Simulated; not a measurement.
# Nb2NF2 MXene monolayer in a perpendicular field

What dipole does a perpendicular field induce in the Nb2NF2 MXene monolayer? A positive field points along +c.

Main program and level: unnamed code; plane-wave DFT, PBE-D3(BJ), built-in PAW.

This is a report of a sequence of runs, with most program output left out.

**1. The starting structure**

The cell holds 5 atoms: 2 F, 2 Nb and 1 N. Its edges and angles: a = 3.079 Å, b = 3.079 Å, c = 39.956 Å, α = 90.0°, β = 90.0°, γ = 120.0°. Vacuum lies along c.

**2. Relaxing the slab**

The starting cell is a guess, so the in-plane lattice and the atoms are relaxed first, with the slab cut off from its images along the normal.

File input.yaml:

```yaml
crystal:
  lattice:
    - [3.079076, 0.0, 0.0]
    - [-1.539538, 2.6665580362, 0.0]
    - [0.0, 0.0, 39.9555570675]
  atoms:
    - { symbol: F, position: [0.3333333333, 0.6666666667, 0.4442435872] }
    - { symbol: Nb, position: [0.6666666667, 0.3333333333, 0.4695931819], spin: 1.0 }
    - { symbol: "N", position: [0.0, 0.0, 0.5] }
    - { symbol: Nb, position: [0.3333333333, 0.6666666667, 0.5304068181], spin: 1.0 }
    - { symbol: F, position: [0.6666666667, 0.3333333333, 0.5557564128] }
  periodic: [true, true, false]
magnetization:
  spin_polarized: true
kpoints:
  mp_grid: { grid: [12, 12, 1] }
hamiltonian:
  xc: pbe
  dispersion: d3bj
scf:
  occupations: { method: fermi_dirac, width: 0.05 }
  convergence: { dr2_threshold: 1.0e-09 }
relax:
  f_tol: 0.004
  max_steps: 90
  cell: {}
output:
  write_potential: true
  write_density: true
  volumetric_format: npy
```

On the command line:

```
$ dft run input.yaml --threads 4 --pin off --max-ram 6144MiB --backend cpu --events-out ev --progress --plain --runs-dir out
```

It took 82 s on 4 threads of Intel Xeon Platinum 8375C at 2.90GHz (Ice Lake), shared host; peak memory 0.99 GiB; 5.2 min of CPU time.

Relaxation path:

| step | energy less that of the first step (eV) | largest force component (eV/Å) | volume (Å³) |
| --- | --- | --- | --- |
| 1 | 0.0000 | 5.9668 | 328.06 |
| 2 | -2.1415 | 3.3912 | 341.83 |
| 3 | -2.0488 | 4.0039 | 352.71 |
| 4 | -2.5368 | 0.4523 | 355.97 |
| 5 | -2.5531 | 0.0557 | 360.80 |
| 6 | -2.5539 | 0.0069 | 362.81 |
| 7 | -2.5538 | 0.0159 | 362.90 |
| 8 | -2.5538 | 0.0004 | 362.93 |
| 9* | -2.5986 | 0.0047 | 362.93 |
| 10 | -2.5994 | 0.0028 | 365.48 |
| 11 | -2.5992 | 0.0027 | 365.90 |
| 12* | -2.6011 | 0.0024 | 365.90 |

Relaxation steps marked * repeat the geometry before them on a plane-wave basis chosen anew for their cell, so energy and pressure can jump there. Relaxation steps 3, 7 were tried and not accepted.

Forces are held to the 12 operations that the run works with; a distortion that breaks them can't arise in this run.

| cell as run | before | after | change |
| --- | --- | --- | --- |
| a (Å) | 3.079 | 3.252 | +5.6 % |
| b (Å) | 3.079 | 3.252 | +5.6 % |

The atoms that moved most (Å, along periodic axes as changes of fractional coordinates times the final cell, across vacuum about the mean position):

```
atom     dx     dy      dz  length
 Nb4  0.000  0.000  -0.197   0.197
 Nb2  0.000  0.000   0.197   0.197
  F1  0.000  0.000  -0.112   0.112
  F5  0.000  0.000   0.112   0.112
```

Final coordinates:

```xyz
5
Lattice="3.2518 0.0000 0.0000 -1.6259 2.8161 0.0000 0.0000 0.0000 39.9556" Properties=species:S:1:pos:R:3
F     0.0000    1.8774   17.6378
Nb    1.6259    0.9387   18.9602
N     0.0000    0.0000   19.9778
Nb    0.0000    1.8774   20.9953
F     1.6259    0.9387   22.3177
```

This step gave:

| Quantity | Value |
| --- | --- |
| energy at zero smearing | -11109.6760 eV |

The lattice constant a goes from 3.079 to 3.252 Å.

**3. Single point, field 0**

A sawtooth potential applies the field, turning back in the middle of the vacuum. With the dipole correction the typed value is the field outside the slab. The induced dipole is small, so the SCF threshold is tight.

The cell differs from the one that the last finished run ended in (c 39.956 → 22.680 Å).

File input.yaml:

```yaml
crystal:
  lattice:
    - [3.2518036395, 0.0, 0.0]
    - [-1.6259018198, 2.8161445599, 0.0]
    - [0.0, 0.0, 22.6799314963]
  atoms:
    - { symbol: F, position: [0.3333333333, 0.6666666667, 0.3968265954] }
    - { symbol: Nb, position: [0.6666666667, 0.3333333333, 0.4551335137] }
    - { symbol: "N", position: [0.0, 0.0, 0.5] }
    - { symbol: Nb, position: [0.3333333333, 0.6666666667, 0.5448664863] }
    - { symbol: F, position: [0.6666666667, 0.3333333333, 0.6031734046] }
kpoints:
  mp_grid: { grid: [18, 18, 1] }
  band_path:
    path: [[0, 0, 0], [0.5, 0, 0], [0.33333333, 0.33333333, 0], [0, 0, 0]]
    npoints: 16
hamiltonian:
  xc: pbe
  dispersion: d3bj
scf:
  occupations: { method: fermi_dirac, width: 0.05 }
  convergence: { dr2_threshold: 1.0e-10 }
efield:
  axis: 3
  dipole_correction: true
  ramp_position: 0.97
  ramp_width: 0.06
  amplitude: 0
output:
  dos: { projected: true, e_range: [-6, 5] }
  bader: true
  write_potential: true
  write_density: true
  volumetric_format: npy
  elf: true
```

It took 16 s on 4 threads; peak memory 0.66 GiB; 63 s of CPU time.

Numbers from this step:

* energy at zero smearing: -11109.6749 eV
* work function, upper face: 3.918 eV
* dipole along the normal: -1.27e-6 e·Å

Running mean over a fixed 2.7 Å (it still follows the layers) of the planar mean; the ramp of the sawtooth is left out. The electron's electrostatic potential energy less the Fermi level by z:

z (Å), electron's electrostatic potential energy less the Fermi level (eV) and a bar from the least value:
```
      3.0        3.9 ##############################
      3.5        3.9 ##############################
      4.0        3.9 ##############################
      4.5        3.9 ##############################
      5.0        3.9 ##############################
      5.5        3.9 ##############################
      6.0        3.9 ##############################
      6.5        3.9 ##############################
      7.0        3.8 ##############################
      7.5        2.8 ############################
      8.0        0.9 ##########################
      8.5       -1.6 ######################
      9.0       -5.6 ################
      9.5       -9.6 ##########
     10.0      -12.4 ######
     10.5      -14.0 ####
     11.0      -15.9 #
     11.5      -16.5 
     12.0      -14.6 ###
     12.5      -13.0 #####
     13.0      -10.8 ########
     13.5       -7.2 ##############
     14.0       -2.9 ####################
     14.5        0.1 ########################
     15.0        2.2 ###########################
     15.5        3.6 #############################
     16.0        3.9 ##############################
     16.5        3.9 ##############################
     17.0        3.9 ##############################
     17.5        3.9 ##############################
     18.0        3.9 ##############################
     18.5        3.9 ##############################
     19.0        3.9 ##############################
     19.5        3.9 ##############################
```

The density of states has structure finer than the step of the table below, so its rows give means over 0.2 eV, whole bins alone (the curve runs from -6 to 1.33 eV). Peaks (eV: height): -5.97: 10.7, -2.75: 4.36, -0.29: 3.58, 0.26: 4.29, 0.53: 7.99, 1.11: 3.80, 1.25: 8.98.

The density of states by energy, zero at the Fermi level; means over each step:

| energy (eV) | density of states (states/eV a cell) |
| --- | --- |
| -5.8 | 0.00148 |
| -5.6 | 0 |
| -5.4 | 0 |
| -5.2 | 0 |
| -5.0 | 0 |
| -4.8 | 0 |
| -4.6 | 0 |
| -4.4 | 0 |
| -4.2 | 0 |
| -4.0 | 0 |
| -3.8 | 0 |
| -3.6 | 0.839 |
| -3.4 | 1.19 |
| -3.2 | 1.30 |
| -3.0 | 1.54 |
| -2.8 | 2.36 |
| -2.6 | 1.41 |
| -2.4 | 0.840 |
| -2.2 | 0.632 |
| -2.0 | 0.738 |
| -1.8 | 2.08 |
| -1.6 | 1.38 |
| -1.4 | 1.33 |
| -1.2 | 1.01 |
| -1.0 | 0.900 |
| -0.8 | 0.972 |
| -0.6 | 0.841 |
| -0.4 | 2.31 |
| -0.2 | 2.61 |
| 0.0 | 1.81 |
| 0.2 | 2.58 |
| 0.4 | 1.76 |
| 0.6 | 2.25 |
| 0.8 | 0.968 |
| 1.0 | 1.02 |
| 1.2 | 4.81 |

Projected DOS per atom over height of the atomic layer and energy from the Fermi level. Layers: F Nb N Nb F from below.

Values in states/eV, 22 rows by 5 columns, each cell a mean:
```
0.20 2.13 0.13 2.13 0.20
0.05 0.40 0.04 0.40 0.05
0.08 0.75 0.18 0.75 0.08
0.04 1.02 0.22 1.02 0.04
0.05 1.01 0.13 1.01 0.05
0.05 0.76 0.08 0.76 0.05
0.03 0.40 0.04 0.40 0.03
0.04 0.43 0.03 0.43 0.04
0.05 0.60 0.03 0.60 0.05
0.05 0.76 0.02 0.76 0.05
0.02 0.30 0.02 0.30 0.02
0.04 0.47 0.03 0.47 0.04
0.11 0.84 0.06 0.84 0.11
0.07 0.58 0.03 0.58 0.07
0.06 0.49 0.01 0.49 0.06
0.00 0.01 0.00 0.01 0.00
0.00 0.00 0.00 0.00 0.00
0.00 0.00 0.00 0.00 0.00
0.00 0.00 0.00 0.00 0.00
0.00 0.00 0.00 0.00 0.00
0.00 0.00 0.00 0.00 0.00
0.45 0.19 1.07 0.19 0.45
```
Columns: height of the atomic layer (Å) from 9 to 13.7 (not evenly spaced); rows upwards: energy from the Fermi level (eV) from -5.96 to 1.33.

The electronic bands at the labelled points (eV, zero at the Fermi level):

| point | band 20 | band 21 | band 22 | band 23 | band 24 | band 25 | band 26 | band 27 |
| --- | --- | --- | --- | --- | --- | --- | --- | --- |
| Γ | -6.00 | -2.27 | -2.27 | -0.16 | 0.31 | 1.20 | 1.20 | 1.61 |
| halfway | -6.00 | -3.06 | -1.23 | -0.52 | 0.65 | 1.40 | 1.43 | 2.13 |
| M | -5.92 | -3.67 | 0.22 | 0.33 | 1.15 | 1.58 | 1.82 | 2.57 |
| halfway | -6.02 | -3.00 | -0.61 | -0.33 | 1.57 | 1.78 | 1.83 | 2.74 |
| K | -6.11 | -1.49 | -1.49 | -1.44 | 1.68 | 1.68 | 1.96 | 3.08 |
| halfway | -6.02 | -2.73 | -1.88 | 0.15 | 0.80 | 1.25 | 1.56 | 2.12 |
| Γ | -6.00 | -2.27 | -2.27 | -0.16 | 0.31 | 1.20 | 1.20 | 1.61 |

Electrostatic potential energy in the ca plane at fractional y = 0.333, with atoms of Nb and F within 0.2 Å of it. With pseudopotentials it is smooth inside the atoms' cores, unlike the true potential.

Ten even steps from '0' (-47 eV) to '9' (6 eV), each cell a mean:
```
99999999999999999999986324688888888999999999
99999999999999999999872000378888413899999999
99999999999999999999861000278998201699999999
99999999999999999999873000478888524899999999
99999999999999999999986434788878889999999999
99999999999999999999998888887667899999999999
99999999999999999999999888887557899999999999
99999999999999999999998878887667899999999999
```
Columns run along c (16.0 Å, from fractional 0.07 to 0.78 of the cell; values clipped at the 3rd and 97th percentile), rows up along a (3.3 Å). Atoms in or near the plane, at fractional coordinates: Nb at (0.46, 0.67), F at (0.60, 0.67).

ELF in the ca plane at fractional y = 0.333, with atoms of Nb and F within 0.2 Å of it. It is the smooth field of the valence electrons, not physical close to the nuclei.

Values, 5 rows by 16 columns, each cell a mean:
```
0.00 0.00 0.00 0.00 0.00 0.04 0.14 0.60 0.34 0.18 0.45 0.65 0.14 0.00 0.00 0.00
0.00 0.00 0.00 0.00 0.00 0.01 0.31 0.54 0.52 0.21 0.62 0.73 0.25 0.01 0.00 0.00
0.00 0.00 0.00 0.00 0.00 0.04 0.15 0.61 0.35 0.19 0.47 0.66 0.15 0.00 0.00 0.00
0.00 0.00 0.00 0.00 0.01 0.21 0.32 0.15 0.36 0.25 0.16 0.12 0.02 0.00 0.00 0.00
0.00 0.00 0.00 0.00 0.01 0.22 0.33 0.14 0.38 0.25 0.15 0.10 0.01 0.00 0.00 0.00
```
Columns run along c (16.0 Å, from fractional 0.12 to 0.83 of the cell), rows up along a (3.3 Å). Atoms in or near the plane, at fractional coordinates: Nb at (0.46, 0.67), F at (0.60, 0.67).

Valence density in the ca plane at fractional y = 0.333, with atoms of Nb and F within 0.2 Å of it. It is the smooth field of the valence electrons, not physical close to the nuclei.

Ten steps, logarithmic in the rise over the least value, from '0' (0 e/Å³) to '9' (11 e/Å³), each cell a mean:
```
00000000000000001124564332222443100000000000
00000000000000000146787432224787310000000000
00000000000000000147887532125998410000000000
00000000000000000136776432224786310000000000
00000000000000001124554332222343100000000000
00000000000000011222223333432111000000000000
00000000000000012222223344442100000000000000
00000000000000001222233333332111000000000000
```
Columns run along c (16.0 Å, from fractional 0.12 to 0.83 of the cell), rows up along a (3.3 Å). Atoms in or near the plane, at fractional coordinates: Nb at (0.46, 0.67), F at (0.60, 0.67).

The work function of the upper face is 3.92 eV.

**4. Single point, field 0.05 V/Å**

input.yaml: that of step 3 with these lines changed.

```diff
@@ -27,6 +27,4 @@
   ramp_width: 0.06
-  amplitude: 0
+  amplitude: 0.05
 output:
-  dos: { projected: true, e_range: [-6, 5] }
-  bader: true
   write_potential: true
@@ -34,2 +32 @@
   volumetric_format: npy
-  elf: true
```

Elapsed: 7.9 s, on 4 threads; peak memory 0.63 GiB.

The dipole is 0.0128 e·Å.

**5. Single point, field -0.05 V/Å**

input.yaml: that of step 4 with these lines changed.

```diff
@@ -27,3 +27,3 @@
   ramp_width: 0.06
-  amplitude: 0.05
+  amplitude: -0.05
 output:
```

It took 7.8 s on 4 threads; peak memory 0.63 GiB.

The dipole is -0.0128 e·Å.

**6. Single point, field 0.1 V/Å**

input.yaml: that of step 5 with these lines changed.

```diff
@@ -27,3 +27,3 @@
   ramp_width: 0.06
-  amplitude: -0.05
+  amplitude: 0.1
 output:
```

Run time: 9.1 s. Hardware: 4 threads; peak memory 0.63 GiB; 35 s of CPU time.

The dipole is 0.0255 e·Å.

**7. Single point, field 0.2 V/Å**

input.yaml: that of step 6 with these lines changed.

```diff
@@ -27,3 +27,3 @@
   ramp_width: 0.06
-  amplitude: 0.1
+  amplitude: 0.2
 output:
```

It took 8.2 s on 4 threads; peak memory 0.63 GiB.

The dipole is 0.0511 e·Å.

**8. Atoms held, field 0.3 V/Å**

input.yaml: that of step 7 with these lines changed.

```diff
@@ -27,4 +27,6 @@
   ramp_width: 0.06
-  amplitude: 0.2
+  amplitude: 0.3
 output:
+  dos: { projected: true, e_range: [-6, 5] }
+  bader: true
   write_potential: true
@@ -32 +34,2 @@
   volumetric_format: npy
+  elf: true
```

Elapsed: 17 s, on 4 threads; peak memory 0.64 GiB.

The dipole is 0.0767 e·Å.

**9. Response, atoms held**

This step: plane-wave DFT, PBE-D3(BJ), built-in PAW; response to a field along the normal, atoms held.

The dipoles give the slope, and the difference of two potentials shows where the field is screened.

Numbers from this step:

```yaml
equivalent_conductor_thickness_p_eps_0ae: 5.048 Å
distance_between_the_outer_atoms: 4.680 Å
```

Table of dipole of the cell by applied field:

| applied field (V/Å) | dipole of the cell (e·Å) |
| --- | --- |
| -0.050 | -0.0128 |
| 0.000 | -1.3e-6 |
| 0.050 | 0.0128 |
| 0.100 | 0.0255 |
| 0.200 | 0.0511 |
| 0.300 | 0.0767 |

Local field over the applied field, running mean. From the potentials at -0.05 and 0.05 V/Å; running mean over 2.5 Å. Table of local field over applied field by z:

```csv
z (Å),local field over applied field
4.5,1.000
5.0,1.000
5.5,0.999
6.0,0.996
6.5,0.985
7.0,0.950
7.5,0.869
8.0,0.747
8.5,0.596
9.0,0.437
9.5,0.280
10.0,0.159
10.5,0.0756
11.0,0.0350
11.5,0.0280
12.0,0.0573
12.5,0.124
13.0,0.232
13.5,0.379
14.0,0.539
14.5,0.695
15.0,0.830
15.5,0.927
16.0,0.976
16.5,0.993
17.0,0.998
17.5,0.999
18.0,1.000
18.5,1.000
```

The induced electron density oscillates, so the rows of the table below give means over windows of 0.5 Å about each position, cut where the curve ends. Its maxima inside the range that stand out by 2 % of the span (Å: e/Å³ per V/Å): 8.36: 0.00314, 9.07: 0.00233, 10.35: 0.00153, 11.06: 6.8e-4, 11.91: -5.0e-4, 12.90: -5.1e-4, 13.89: -0.00177. Its minima: 8.79: 0.00177, 9.78: 5.1e-4, 10.77: 5.0e-4, 11.62: -6.8e-4, 12.33: -0.00153, 13.61: -0.00233, 14.32: -0.00314.

Electrons, planar mean, per unit field. Induced electron density against z; means over each step:

| z (Å) | induced electron density (e/Å³ per V/Å) |
| --- | --- |
| 4.5 | 4.9e-7 |
| 5.0 | 1.5e-6 |
| 5.5 | 5.0e-6 |
| 6.0 | 1.7e-5 |
| 6.5 | 6.3e-5 |
| 7.0 | 2.2e-4 |
| 7.5 | 7.3e-4 |
| 8.0 | 0.00198 |
| 8.5 | 0.00279 |
| 9.0 | 0.00205 |
| 9.5 | 0.00117 |
| 10.0 | 8.9e-4 |
| 10.5 | 0.00101 |
| 11.0 | 5.6e-4 |
| 11.5 | -3.5e-4 |
| 12.0 | -7.2e-4 |
| 12.5 | -0.00120 |
| 13.0 | -7.5e-4 |
| 13.5 | -0.00200 |
| 14.0 | -0.00237 |
| 14.5 | -0.00255 |
| 15.0 | -0.00107 |
| 15.5 | -3.5e-4 |
| 16.0 | -9.8e-5 |
| 16.5 | -2.8e-5 |
| 17.0 | -7.6e-6 |
| 17.5 | -2.3e-6 |
| 18.0 | -7.2e-7 |
| 18.5 | -2.9e-7 |

By hand: between -0.05 and 0.05 V/Å the dipole changes by 0.02555 e·Å, a slope of 0.2555 e·Å²/V. A perfect conductor of thickness t has p = ε₀AEt, so t = 180.95 × 0.2555 / 9.158 = 5.05 Å (e/ε₀ = 180.95 V·Å, A in Å²).

The induced dipole is that of a conductor 5.05 Å thick.

**10. Field on, atoms free, field 0.1 V/Å**

This step: plane-wave DFT, PBE-D3(BJ), built-in PAW.

Now the atoms may follow the field. A weak field makes forces of meV/Å to tens of meV/Å, so the force tolerance is set well below the usual one.

input.yaml, the sections that differ from step 8:

```yaml
kpoints:
  mp_grid: { grid: [12, 12, 1] }
efield:
  axis: 3
  dipole_correction: true
  ramp_position: 0.97
  ramp_width: 0.06
  amplitude: 0.1
relax:
  f_tol: 0.001
  max_steps: 60
output:
  write_potential: true
  write_density: true
  volumetric_format: npy
# crystal, hamiltonian, scf: as in step 8
```

Elapsed: 11 s, on 4 threads; peak memory 0.55 GiB; 40 s of CPU time.

No atom moved by 0.005 Å in the relaxation.

Numbers from this step:

* energy at zero smearing: -11109.6786 eV
* dipole along the normal: 0.02848 e·Å

The relaxation took 6 steps and lowered the energy by 1.5e-4 eV; the largest force on the free atoms ends at 5.7e-5 eV/Å.

The dipole is 0.0285 e·Å.

(Part 1 of 2 ends here.)

[Logs are printed without paths, hosts, clocks, repeated set-up lines and the standing remarks that a program may print on its own settings, such as how far it seeks lower states.]

[Hosts, paths, dates, database ids (printed as entryN), source tags and the programs' standing remarks are cut or masked in the printed files.]

[Maps of the electrostatic potential energy from the program leave out the sawtooth potential of an applied field or a dipole correction, so their vacuum need not be flat; planar profiles and work functions include it.]
